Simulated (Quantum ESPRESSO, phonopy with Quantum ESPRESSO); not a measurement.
# Grüneisen parameters and expansion of PN (hypothetical, Fm-3m)

Wanted: mode Grüneisen parameters of PN (hypothetical) and a free-energy fit over volumes. The crystal structure is hypothetical: it was made by swapping elements on a known structure type.

Main program and level: Quantum ESPRESSO 7.5; DFT PBE, scalar-relativistic, plane waves, GBRV ultrasoft pseudopotentials.

This is a report of a sequence of runs, with most program output left out.

## (1) Starting point

It takes space group R-3m (No. 166, trigonal). The conventional cell has a = 3.070 Å, b = 3.070 Å, c = 8.266 Å, α = 90.00°, β = 90.00°, γ = 120.00°. P has 6 N at 2.25 Å nearest. Nearest to N lie 6 P at 2.25 Å. Farther neighbours and most contacts between anions are not listed.

As a file:

```cif
data_structure
_symmetry_space_group_name_H-M 'R-3m:H'
_symmetry_Int_Tables_number 166
_cell_length_a 3.0704
_cell_length_b 3.0704
_cell_length_c 8.2658
_cell_angle_alpha 90.000
_cell_angle_beta 90.000
_cell_angle_gamma 120.000
_cell_volume 67.48
loop_
_atom_site_label
_atom_site_type_symbol
_atom_site_symmetry_multiplicity
_atom_site_Wyckoff_symbol
_atom_site_fract_x
_atom_site_fract_y
_atom_site_fract_z
_atom_site_occupancy
P1 P 3 b 0.66667 0.33333 0.83333 1
N1 N 3 a 0.00000 0.00000 0.00000 1
```

## (2) A first coarse run

A cheap single point shows whether the cell is a metal or an insulator and how far it is from rest; that sets the k-mesh and the occupations of what follows.

Contents of probe.in:

```
 &control
    calculation='scf',
    prefix='x',
    outdir='./tmp',
    pseudo_dir='./pseudo',
    tprnfor=.true.,
    tstress=.true.,
    verbosity='high',
 /
 &system
    ibrav=0,
    nat=2,
    ntyp=2,
    ecutwfc=45.0,
    ecutrho=270.0,
    occupations='smearing',
    smearing='gaussian',
    degauss=0.01,
 /
 &electrons
    conv_thr=1.0d-07,
    mixing_beta=0.7,
    electron_maxstep=100,
 /
ATOMIC_SPECIES
 P      30.9738  P.upf
 N      14.0070  N.upf
CELL_PARAMETERS angstrom
     1.535200000    0.886350000    2.755270000
    -1.535200000    0.886350000    2.755270000
     0.000000000   -1.772700000    2.755270000
ATOMIC_POSITIONS crystal
 P      0.500000000   0.500000000   0.500000000
 N      0.000000000   0.000000000   0.000000000
K_POINTS automatic
 9 9 9 0 0 0
```

The run is started by

```sh
$ OMP_NUM_THREADS=1 mpirun -n 8 pw.x -nk 8 -in probe.in > probe.out
```

The job ended after 7.3 s (8 MPI ranks of Intel Xeon at 2.70GHz, shared host).

This step gave:

| Item | Value |
| --- | --- |
| volume per atom | 11.25 Å³ |
| pressure | -14.40 GPa |
| gap on the k-mesh | 0 eV |

The start is under -14 GPa at this level and looks like a metal on this mesh.

## (3) Finding the static equilibrium

Phonons are second derivatives about a minimum, so cell and atoms are relaxed first, inside the symmetry of the start.

Contents of relax.in:

```
 &control
    calculation='vc-relax',
    prefix='x',
    outdir='./tmp',
    pseudo_dir='./pseudo',
    tprnfor=.true.,
    tstress=.true.,
    forc_conv_thr=2.0d-05,
    etot_conv_thr=1.0d-07,
    nstep=40,
 /
 &system
    ibrav=0,
    nat=2,
    ntyp=2,
    ecutwfc=45.0,
    ecutrho=270.0,
    occupations='smearing',
    smearing='mv',
    degauss=0.02,
 /
 &electrons
    conv_thr=1.0d-11,
    mixing_beta=0.7,
    electron_maxstep=100,
 /
 &ions
 /
 &cell
    press_conv_thr=0.1,
 /
ATOMIC_SPECIES
 P      30.9738  P.upf
 N      14.0070  N.upf
CELL_PARAMETERS angstrom
     1.535200000    0.886350000    2.755270000
    -1.535200000    0.886350000    2.755270000
     0.000000000   -1.772700000    2.755270000
ATOMIC_POSITIONS crystal
 P      0.500000000   0.500000000   0.500000000
 N      0.000000000   0.000000000   0.000000000
K_POINTS automatic
 15 15 15 0 0 0
```

The run is started by

```sh
$ OMP_NUM_THREADS=1 mpirun -n 8 pw.x -nk 8 -in relax.in > relax.out
```

It took 2.4 min on 8 MPI ranks; 19 min of CPU time.

Relaxation path:

```csv
step,energy less that of the first step (eV),largest force (eV/Å),volume (Å³)
1,0.0000,0.0000,22.49
2,-0.1193,0.0000,20.87
3,-0.1368,0.0000,20.28
4,-0.1441,0.0000,20.33
5,-0.1503,0.0000,20.49
6,-0.1511,0.0000,20.60
7,-0.1511,0.0000,20.59
8,-0.1511,0.0000,20.59
9,-0.1502,0.0000,20.59
```

```csv
cell as run,before,after,change
a (Å),3.276,3.076,-6.1 %
b (Å),3.276,3.076,-6.1 %
c (Å),3.276,3.076,-6.1 %
α (°),55.88,60.01,+7.4 %
β (°),55.88,60.01,+7.4 %
γ (°),55.88,60.01,+7.4 %
volume (Å³/atom),11.25,10.30,-8.5 %
```

Final coordinates:

```cif
data_structure
_symmetry_space_group_name_H-M 'P 1'
_symmetry_Int_Tables_number 1
_cell_length_a 3.0764
_cell_length_b 3.0764
_cell_length_c 3.0764
_cell_angle_alpha 60.011
_cell_angle_beta 60.011
_cell_angle_gamma 60.011
_cell_volume 20.59
loop_
_atom_site_label
_atom_site_type_symbol
_atom_site_fract_x
_atom_site_fract_y
_atom_site_fract_z
_atom_site_occupancy
P1 P 0.50000 0.50000 0.50000 1
N2 N 0.00000 0.00000 0.00000 1
```

Numbers from this step:

```
volume per atom : 10.30 Å³
pressure        : 0.04 GPa
```

After the last step pw.x solved the final cell once more on a basis chosen for it, which moves the energy without moving the atoms.

## (4) Self-consistent run

A tight ground state at this cell gives the energy of this member; its pressure is the stress at this cutoff, which can carry an offset from the finite basis.

Contents of scf.in:

```
 &control
    calculation='scf',
    prefix='x',
    outdir='./tmp',
    pseudo_dir='./pseudo',
    tprnfor=.true.,
    tstress=.true.,
 /
 &system
    ibrav=0,
    nat=2,
    ntyp=2,
    ecutwfc=45.0,
    ecutrho=270.0,
    occupations='smearing',
    smearing='mv',
    degauss=0.02,
 /
 &electrons
    conv_thr=1.0d-12,
    mixing_beta=0.7,
    electron_maxstep=100,
 /
ATOMIC_SPECIES
 P      30.9738  P.upf
 N      14.0070  N.upf
CELL_PARAMETERS angstrom
     1.538353143    0.888168593    2.512120167
    -1.538353143    0.888168593    2.512120167
     0.000000000   -1.776337212    2.512120158
ATOMIC_POSITIONS crystal
 P      0.500000000   0.500000000   0.500000000
 N      0.000000000   0.000000000   0.000000000
K_POINTS automatic
 16 16 16 0 0 0
```

The run is started by

```sh
$ OMP_NUM_THREADS=1 mpirun -n 8 pw.x -nk 8 -in scf.in > scf.out
```

Wall time 10 s (8 MPI ranks); 77 s of CPU time.

Numbers from this step:

| Quantity | Value |
| --- | --- |
| pressure | -0.003000 GPa |

On a basis chosen for the relaxed cell the pressure is -0.0030 GPa, small enough for phonons.

## (5) Forces on a displaced cell, k-mesh 6×6×6

One atom (for the harmonic constants) or a pair of atoms (for the cubic ones) is moved by a few hundredths of an ångström; the forces on all atoms give a column of force constants. The threshold is tight because the forces are small.

System of this step: PN (hypothetical). Symmetry: Imm2, No. 44, orthorhombic system. The conventional cell has a = 6.153 Å, b = 8.702 Å, c = 6.153 Å, α = 90.00°, β = 90.00°, γ = 90.00°. Nearest to P lie 6 N at 2.18 Å. P has 6 N at 2.16 to 2.18 Å nearest. Nearest to P lie 6 N at 2.18 to 2.19 Å. N has 6 P at 2.16 to 2.19 Å nearest. N has 6 P at 2.18 Å nearest. Farther neighbours and most contacts between anions are not listed.

Contents of disp-00002.in:

```
 &control
    calculation='scf',
    prefix='x',
    outdir='./tmp',
    pseudo_dir='./pseudo',
    tprnfor=.true.,
    disk_io='none',
 /
 &system
    ibrav=0,
    nat=16,
    ntyp=2,
    ecutwfc=45.0,
    ecutrho=270.0,
    occupations='smearing',
    smearing='mv',
    degauss=0.02,
 /
 &electrons
    conv_thr=1.0d-11,
    mixing_beta=0.7,
    electron_maxstep=100,
 /
ATOMIC_SPECIES
 P      30.9738  P.upf
 N      14.0070  N.upf
CELL_PARAMETERS angstrom
     3.076706287    1.776337186    5.024240333
    -3.076706287    1.776337186    5.024240333
     0.000000000   -3.552674423    5.024240315
ATOMIC_POSITIONS crystal
 P      0.250000000   0.250000000   0.250000000
 P      0.750000000   0.250000000   0.250000000
 P      0.250000000   0.750000000   0.250000000
 P      0.750000000   0.750000000   0.250000000
 P      0.250000000   0.250000000   0.750000000
 P      0.750000000   0.250000000   0.750000000
 P      0.250000000   0.750000000   0.750000000
 P      0.750000000   0.750000000   0.750000000
 N      0.003250229   0.000000000   0.000000000
 N      0.500000000   0.000000000   0.000000000
 N      0.000000000   0.500000000   0.000000000
 N      0.500000000   0.500000000   0.000000000
 N      0.000000000   0.000000000   0.500000000
 N      0.500000000   0.000000000   0.500000000
 N      0.000000000   0.500000000   0.500000000
 N      0.500000000   0.500000000   0.500000000
K_POINTS automatic
 6 6 6 0 0 0
```

The run is started by

```sh
$ OMP_NUM_THREADS=1 mpirun -n 4 pw.x -nk 4 -in disp-00002.in > disp-00002.out
```

Run time: 5 min. Hardware: 4 MPI ranks; 20 min of CPU time.

This step gave:

```
gap on the k-mesh : 0.1713 eV
```

Force by atom:

```csv
atom,x (eV/Å),y (eV/Å),z (eV/Å),size
P1,-0.002,-0.001,-0.004,0.005
P2,0.003,0.002,0.005,0.006
P3,-0.059,0.039,-0.046,0.084
P4,0.002,-0.069,-0.046,0.083
P5,0.004,-0.071,-0.046,0.084
P6,-0.059,0.036,-0.046,0.083
P7,0.003,0.002,0.005,0.006
P8,-0.003,-0.001,-0.004,0.005
N9,0.012,0.007,0.020,0.025
N10,0.009,0.005,0.015,0.019
N11,0.003,0.005,0.011,0.013
N12,0.009,0.002,0.009,0.013
N13,0.006,0.000,0.011,0.013
N14,0.006,0.007,0.009,0.013
N15,0.006,0.003,0.010,0.012
N16,0.059,0.034,0.096,0.118
```

## (6) A displaced supercell, k-mesh 6×6×6

disp-00001.in, as its differences from disp-00002.in of step 5:

```diff
@@ -31,3 +31,3 @@
 ATOMIC_POSITIONS crystal
- P      0.250000000   0.250000000   0.250000000
+ P      0.253250229   0.250000000   0.250000000
  P      0.750000000   0.250000000   0.250000000
@@ -39,3 +39,3 @@
  P      0.750000000   0.750000000   0.750000000
- N      0.003250229   0.000000000   0.000000000
+ N      0.000000000   0.000000000   0.000000000
  N      0.500000000   0.000000000   0.000000000
```

The run is started by

```sh
$ OMP_NUM_THREADS=1 mpirun -n 4 pw.x -nk 4 -in disp-00001.in > disp-00001.out
```

Elapsed: 5.1 min, on 4 MPI ranks; 20 min of CPU time.

## (7) Lattice dynamics at this volume, k-mesh 12×12×12, supercell k mesh 6×6×6

This step: DFT PBE, scalar-relativistic, plane waves, GBRV ultrasoft pseudopotentials (phonopy with Quantum ESPRESSO 4.10.0 / 7.5).

The job ended after 5.1 min (8 threads; 40 min of CPU time).

This step gave:

* point group: m-3m
* highest frequency: 477.9 cm⁻¹
* lowest frequency on the path: -559.6 cm⁻¹
* Γ frequencies: -559.6, -559.6, -559.6, 0, 0, 0 cm⁻¹ (negative: imaginary)

Phonopy, no LO-TO term. Phonon branches along the path, in cm⁻¹:

```csv
point,branch 1,branch 2,branch 3,branch 4,branch 5,branch 6
Γ,-560,-560,-560,0,0,0
halfway,-458,-458,-289,66,299,299
X,-485,-485,-475,265,265,380
halfway,-458,-455,-448,266,291,393
U,-408,-385,-340,262,339,421
jump to K,-408,-385,-339,262,339,421
halfway,-404,-303,-212,87,311,371
Γ,-560,-560,-560,0,0,0
halfway,-395,-395,-336,215,215,349
L,103,103,289,289,322,478
halfway,-298,-280,152,190,375,447
W,-409,-409,-210,-54,402,402
halfway,-450,-441,-402,236,329,400
X,-485,-485,-475,265,265,380
```

Phonopy on the run's constants, 21x21x21 mesh, Gaussian sigma 7.6 cm⁻¹. The modes by wavenumber; read off at these points; values in 1/cm⁻¹/cell:

```csv
wavenumber (cm⁻¹),N,P
-550.0,3.3e-4,1.5e-4
-500.0,0.00104,5.5e-4
-450.0,0.00518,0.00327
-400.0,0.00746,0.00519
-350.0,0.00605,0.00467
-300.0,0.00385,0.00335
-250.0,0.00349,0.00298
-212.7,0.00309,0.00222
-200.0,0.00241,0.00210
-150.0,0.00144,9.5e-4
-100.0,7.4e-4,5.0e-4
-50.0,6.4e-4,6.6e-4
0.0,4.5e-5,2.0e-5
50.0,7.4e-4,0.00117
100.0,0.00183,0.00156
150.0,0.00257,0.00209
200.0,0.00346,0.00277
250.0,0.00462,0.00418
265.5,0.0054,0.00514
300.0,0.00433,0.00537
312.6,0.00518,0.00712
350.0,0.00462,0.00748
359.7,0.00473,0.00789
400.0,0.00363,0.00641
450.0,0.00165,0.00479
500.0,0,3.5e-6
```

No LO-TO term. The modes at Γ (shares of kinetic energy by element, %) (negative means imaginary):

```csv
mode,frequency (cm⁻¹),symmetry,P %,N %
1,-559.6,T1u,31,69
2,-559.6,T1u,31,69
3,-559.6,T1u,31,69
4,0.0,T1u,69,31
5,0.0,T1u,69,31
6,0.0,T1u,69,31
```

Displacements in mode 3 (-559.6 cm⁻¹), the largest set to 1:
```
P1   0.00  0.35 -0.45
N2   0.00 -0.76  1.00
```

The lowest frequency on the path is -560 cm⁻¹, so the cell is unstable here at these settings (gap near zero, smearing on, k-mesh not tested) and gives no valid free energy.

The time given is that of the 2 pw.x runs on displaced cells behind this step.

## (8) Self-consistent run, V/V0 1.015

This step: DFT PBE, scalar-relativistic, plane waves, GBRV ultrasoft pseudopotentials (Quantum ESPRESSO 7.5).

System of this step: PN (hypothetical). Symmetry: Fm-3m, No. 225, cubic system. The conventional cell has a = 4.373 Å, b = 4.373 Å, c = 4.373 Å, α = 90.00°, β = 90.00°, γ = 90.00°. Nearest to P lie 6 N at 2.19 Å. Nearest to N lie 6 P at 2.19 Å. Farther neighbours and most contacts between anions are not listed.

scf.in, as its differences from that of step 4:

```diff
@@ -27,5 +27,5 @@
 CELL_PARAMETERS angstrom
-     1.538353143    0.888168593    2.512120167
-    -1.538353143    0.888168593    2.512120167
-     0.000000000   -1.776337212    2.512120158
+     1.546006768    0.892587415    2.524618483
+    -1.546006768    0.892587415    2.524618483
+     0.000000000   -1.785174856    2.524618473
 ATOMIC_POSITIONS crystal
```

The run is started by

```sh
$ OMP_NUM_THREADS=1 mpirun -n 8 pw.x -nk 8 -in scf.in > scf.out
```

It took 11 s on 8 MPI ranks.

The run ends at a pressure of -2.63 GPa.

## (9) A displaced supercell, k-mesh 6×6×6 (run 2)

System of this step: PN (hypothetical). Symmetry: Imm2, No. 44, orthorhombic system. Conventional cell: a = 6.184 Å, b = 8.746 Å, c = 6.184 Å, α = 90.00°, β = 90.00°, γ = 90.00°. Nearest to P lie 6 N at 2.17 to 2.20 Å. P has 6 N at 2.19 Å nearest. Nearest to P lie 6 N at 2.19 Å. N has 6 P at 2.19 Å nearest. Farther neighbours and most contacts between anions are not listed.

disp-00001.in, as its differences from that of step 6:

```diff
@@ -27,7 +27,7 @@
 CELL_PARAMETERS angstrom
-     3.076706287    1.776337186    5.024240333
-    -3.076706287    1.776337186    5.024240333
-     0.000000000   -3.552674423    5.024240315
+     3.092013535    1.785174829    5.049236965
+    -3.092013535    1.785174829    5.049236965
+     0.000000000   -3.570349711    5.049236947
 ATOMIC_POSITIONS crystal
- P      0.253250229   0.250000000   0.250000000
+ P      0.253234138   0.250000000   0.250000000
  P      0.750000000   0.250000000   0.250000000
```

The run is started by

```sh
$ OMP_NUM_THREADS=1 mpirun -n 4 pw.x -nk 4 -in disp-00001.in > disp-00001.out
```

It took 4.4 min on 4 MPI ranks.

## (10) Lattice dynamics at this volume, k-mesh 12×12×12, supercell k mesh 6×6×6 (run 2)

This step: DFT PBE, scalar-relativistic, plane waves, GBRV ultrasoft pseudopotentials (phonopy with Quantum ESPRESSO 4.10.0 / 7.5).

Run time: 4.4 min. Hardware: 8 threads; 34 min of CPU time.

Phonopy, no LO-TO term. Phonon branches along the path, in cm⁻¹:

```csv
point,branch 1,branch 2,branch 3,branch 4,branch 5,branch 6
Γ,-561,-561,-561,0,0,0
halfway,-461,-461,-292,41,297,297
X,-487,-487,-478,263,263,376
halfway,-461,-459,-451,264,289,390
U,-412,-388,-343,259,336,418
jump to K,-412,-388,-343,259,336,418
halfway,-408,-306,-217,76,305,369
Γ,-561,-561,-561,0,0,0
halfway,-397,-397,-338,212,212,346
L,98,98,281,281,320,471
halfway,-303,-286,143,183,373,442
W,-413,-413,-214,-73,400,400
halfway,-452,-445,-405,233,327,398
X,-487,-487,-478,263,263,376
```

The lowest frequency on the path is -561 cm⁻¹, so the cell is unstable here at these settings (gap near zero, smearing on, k-mesh not tested) and gives no valid free energy.

The time given is that of the 2 pw.x runs on displaced cells behind this step.

## (11) Self-consistent run, V/V0 0.985

This step: DFT PBE, scalar-relativistic, plane waves, GBRV ultrasoft pseudopotentials (Quantum ESPRESSO 7.5).

System of this step: PN (hypothetical). The structure is cubic, space group Fm-3m (No. 225). Conventional cell: a = 4.329 Å, b = 4.329 Å, c = 4.329 Å, α = 90.00°, β = 90.00°, γ = 90.00°. Nearest to P lie 6 N at 2.16 Å. N has 6 P at 2.16 Å nearest. Farther neighbours and most contacts between anions are not listed.

scf.in, as its differences from that of step 8:

```diff
@@ -27,5 +27,5 @@
 CELL_PARAMETERS angstrom
-     1.546006768    0.892587415    2.524618483
-    -1.546006768    0.892587415    2.524618483
-     0.000000000   -1.785174856    2.524618473
+     1.530622595    0.883705359    2.499496234
+    -1.530622595    0.883705359    2.499496234
+     0.000000000   -1.767410743    2.499496225
 ATOMIC_POSITIONS crystal
```

The run is started by

```sh
$ OMP_NUM_THREADS=1 mpirun -n 8 pw.x -nk 8 -in scf.in > scf.out
```

Wall time 7.6 s (8 MPI ranks).

The run ends at a pressure of 2.84 GPa.

## (12) Forces on a displaced cell, k-mesh 6×6×6 (run 2)

System of this step: PN (hypothetical). It takes space group Imm2 (No. 44, orthorhombic). Conventional cell: a = 6.122 Å, b = 8.659 Å, c = 6.122 Å, α = 90.00°, β = 90.00°, γ = 90.00°. P has 6 N at 2.15 to 2.18 Å nearest. Nearest to P lie 6 N at 2.16 Å. P has 6 N at 2.16 Å nearest. Nearest to N lie 6 P at 2.16 Å. Farther neighbours and most contacts between anions are not listed.

disp-00001.in, as its differences from that of step 9:

```diff
@@ -27,7 +27,7 @@
 CELL_PARAMETERS angstrom
-     3.092013535    1.785174829    5.049236965
-    -3.092013535    1.785174829    5.049236965
-     0.000000000   -3.570349711    5.049236947
+     3.061245190    1.767410717    4.998992468
+    -3.061245190    1.767410717    4.998992468
+     0.000000000   -3.534821487    4.998992450
 ATOMIC_POSITIONS crystal
- P      0.253234138   0.250000000   0.250000000
+ P      0.253266645   0.250000000   0.250000000
  P      0.750000000   0.250000000   0.250000000
```

The run is started by

```sh
$ OMP_NUM_THREADS=1 mpirun -n 4 pw.x -nk 4 -in disp-00001.in > disp-00001.out
```

Elapsed: 5.1 min, on 4 MPI ranks; 20 min of CPU time.

## (13) Phonons, k-mesh 12×12×12, supercell k mesh 6×6×6

This step: DFT PBE, scalar-relativistic, plane waves, GBRV ultrasoft pseudopotentials (phonopy with Quantum ESPRESSO 4.10.0 / 7.5).

Run time: 5.1 min. Hardware: 8 threads.

Phonopy, no LO-TO term. The phonon branches at the labelled points (cm⁻¹):

```csv
point,branch 1,branch 2,branch 3,branch 4,branch 5,branch 6
Γ,-558,-558,-558,0,0,0
halfway,-456,-456,-286,84,300,300
X,-483,-483,-471,266,266,383
halfway,-456,-452,-446,268,293,396
U,-403,-381,-336,264,343,424
jump to K,-403,-381,-336,264,343,424
halfway,-401,-299,-208,98,316,372
Γ,-558,-558,-558,0,0,0
halfway,-392,-392,-333,218,218,353
L,109,109,296,296,323,485
halfway,-293,-274,159,197,376,452
W,-404,-404,-206,-19,405,405
halfway,-446,-437,-399,238,331,403
X,-483,-483,-471,266,266,383
```

The lowest frequency on the path is -558 cm⁻¹, so the cell is unstable here at these settings (gap near zero, smearing on, k-mesh not tested) and gives no valid free energy.

The time given is that of the 2 pw.x runs on displaced cells behind this step.

## (14) Self-consistent run, V/V0 1.03

This step: DFT PBE, scalar-relativistic, plane waves, GBRV ultrasoft pseudopotentials (Quantum ESPRESSO 7.5).

System of this step: PN (hypothetical). It takes space group Fm-3m (No. 225, cubic). Conventional cell: a = 4.394 Å, b = 4.394 Å, c = 4.394 Å, α = 90.00°, β = 90.00°, γ = 90.00°. P has 6 N at 2.20 Å nearest. Nearest to N lie 6 P at 2.20 Å. Farther neighbours and most contacts between anions are not listed.

scf.in, as its differences from that of step 11:

```diff
@@ -27,5 +27,5 @@
 CELL_PARAMETERS angstrom
-     1.530622595    0.883705359    2.499496234
-    -1.530622595    0.883705359    2.499496234
-     0.000000000   -1.767410743    2.499496225
+     1.553585353    0.896962913    2.536994261
+    -1.553585353    0.896962913    2.536994261
+     0.000000000   -1.793925853    2.536994252
 ATOMIC_POSITIONS crystal
```

The run is started by

```sh
$ OMP_NUM_THREADS=1 mpirun -n 8 pw.x -nk 8 -in scf.in > scf.out
```

Elapsed: 9.1 s, on 8 MPI ranks.

The run ends at a pressure of -5.07 GPa.

## (15) Forces on a displaced cell, k-mesh 6×6×6 (run 3)

System of this step: PN (hypothetical). Symmetry: Imm2, No. 44, orthorhombic system. Conventional cell: a = 6.214 Å, b = 8.788 Å, c = 6.214 Å, α = 90.00°, β = 90.00°, γ = 90.00°. Nearest to P lie 6 N at 2.18 to 2.21 Å. P has 6 N at 2.20 Å nearest. Nearest to P lie 6 N at 2.20 Å. Nearest to N lie 6 P at 2.20 Å. Farther neighbours and most contacts between anions are not listed.

disp-00001.in, as its differences from that of step 12:

```diff
@@ -27,7 +27,7 @@
 CELL_PARAMETERS angstrom
-     3.061245190    1.767410717    4.998992468
-    -3.061245190    1.767410717    4.998992468
-     0.000000000   -3.534821487    4.998992450
+     3.107170706    1.793925826    5.073988523
+    -3.107170706    1.793925826    5.073988523
+     0.000000000   -3.587851705    5.073988504
 ATOMIC_POSITIONS crystal
- P      0.253266645   0.250000000   0.250000000
+ P      0.253218362   0.250000000   0.250000000
  P      0.750000000   0.250000000   0.250000000
```

The run is started by

```sh
$ OMP_NUM_THREADS=1 mpirun -n 4 pw.x -nk 4 -in disp-00001.in > disp-00001.out
```

The job ended after 5.2 min (4 MPI ranks).

(Continued in part 2 of 2.)

[Logs are printed without paths, hosts, clocks, repeated set-up lines and the standing remarks that a program may print on its own settings, such as how far it seeks lower states.]

[Hosts, paths, dates, database ids (printed as entryN), source tags and the programs' standing remarks are cut or masked in the printed files.]

[A step with changed settings may run another functional than the one named; its input shows which.]

[Of the runs on displaced cells, only some may be shown.]
